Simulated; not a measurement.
## Nb2COS MXene bilayer, AA: dipole of the cell against applied field, fitted and tested on a withheld row

System: Nb2COS MXene bilayer, AA, 2 S, 4 Nb, 2 C and 2 O in the cell. Cell as run: a = 3.148, b = 3.148, c = 30.919 Å, angles 90.0, 90.0, 120.0°, 10 atoms. From the study “Nb2COS MXene bilayer (AA) in a perpendicular field”.

Method: plane-wave DFT, LDA, built-in PAW (set soft_1); response to a field along the normal, atoms held; PAW set soft_1. The program's warnings: xc potential rough in thin density. There is no gap over 0.03 eV, with or without the field. The main runs have no spin polarisation; a magnetic state could lie lower and would change these results. Spin-orbit coupling is left out.

Computed values, one withheld:

| applied field (V/Å) | dipole of the cell (e·Å) |
| --- | --- |
| -0.05 | -0.0384 |
| 0 | -0.0042 |
| 0.05 | 0.0299 |
| 0.1 | 0.0641 |
| 0.2 | 0.1325 |
| 0.3 | ? |

**Question.** Fit the rows given and predict the dipole of the cell at applied field = 0.3 V/Å.

**Law.** In a weak field the induced dipole is proportional to the field, so the points should lie on a straight line whose intercept is the permanent dipole. In symbols, p = c0 + c1 F, with dipole of the cell in e·Å.

**Fit.** Least squares on 5 rows: the means are 0.06 for F and 0.03678 for the value; the sums about the means are Sxx = 0.037 and Sxy = 0.025291. So c1 = Sxy/Sxx = 0.683541 and c0 = 0.03678 − c1 × 0.06 = -0.0042324.

| applied field (V/Å) | computed | fit | computed − fit |
| --- | --- | --- | --- |
| -0.05 | -0.0384 | -0.03841 | 0.00001 |
| 0 | -0.0042 | -0.00423 | 0.00003 |
| 0.05 | 0.0299 | 0.02994 | -0.00004 |
| 0.1 | 0.0641 | 0.06412 | -0.00002 |
| 0.2 | 0.1325 | 0.13248 | 0.00002 |

The slope, 0.684 e Å²/V, is the response of the cell; times 14.40 eV Å it is a polarisability volume α of 9.84 Å³. Over the cell's area of 8.584 Å², 4πα/A = 14.4 Å, which in a slab model is d (1 − 1/ε).

**Prediction.** At applied field = 0.3 V/Å the law predicts 0.20083 e·Å. The computed value is 0.2009 e·Å, within one unit of its last digit of the prediction. The row lies beyond the fitted rows, so this is an extrapolation. The miss is of the size of the rounding of the printed values.

Wall times in the study that this comes from, which may hold more runs than are used here (LDA, Nb2CSO, 10 atoms, k-mesh 18×18×1, cutoff 420 eV), all on 4 threads of Arm Neoverse V1, shared host:

| run | runs | wall time |
| --- | --- | --- |
| SCF, bands and DOS | 2 | 54 to 55 s each |
| SCF and bands | 4 | 37 to 38 s each |

[Hosts, paths, dates, database ids (printed as entryN), source tags and the programs' standing remarks are cut or masked in the printed files.]

[Maps of the electrostatic potential energy from the program leave out the sawtooth potential of an applied field or a dipole correction, so their vacuum need not be flat; planar profiles and work functions include it.]
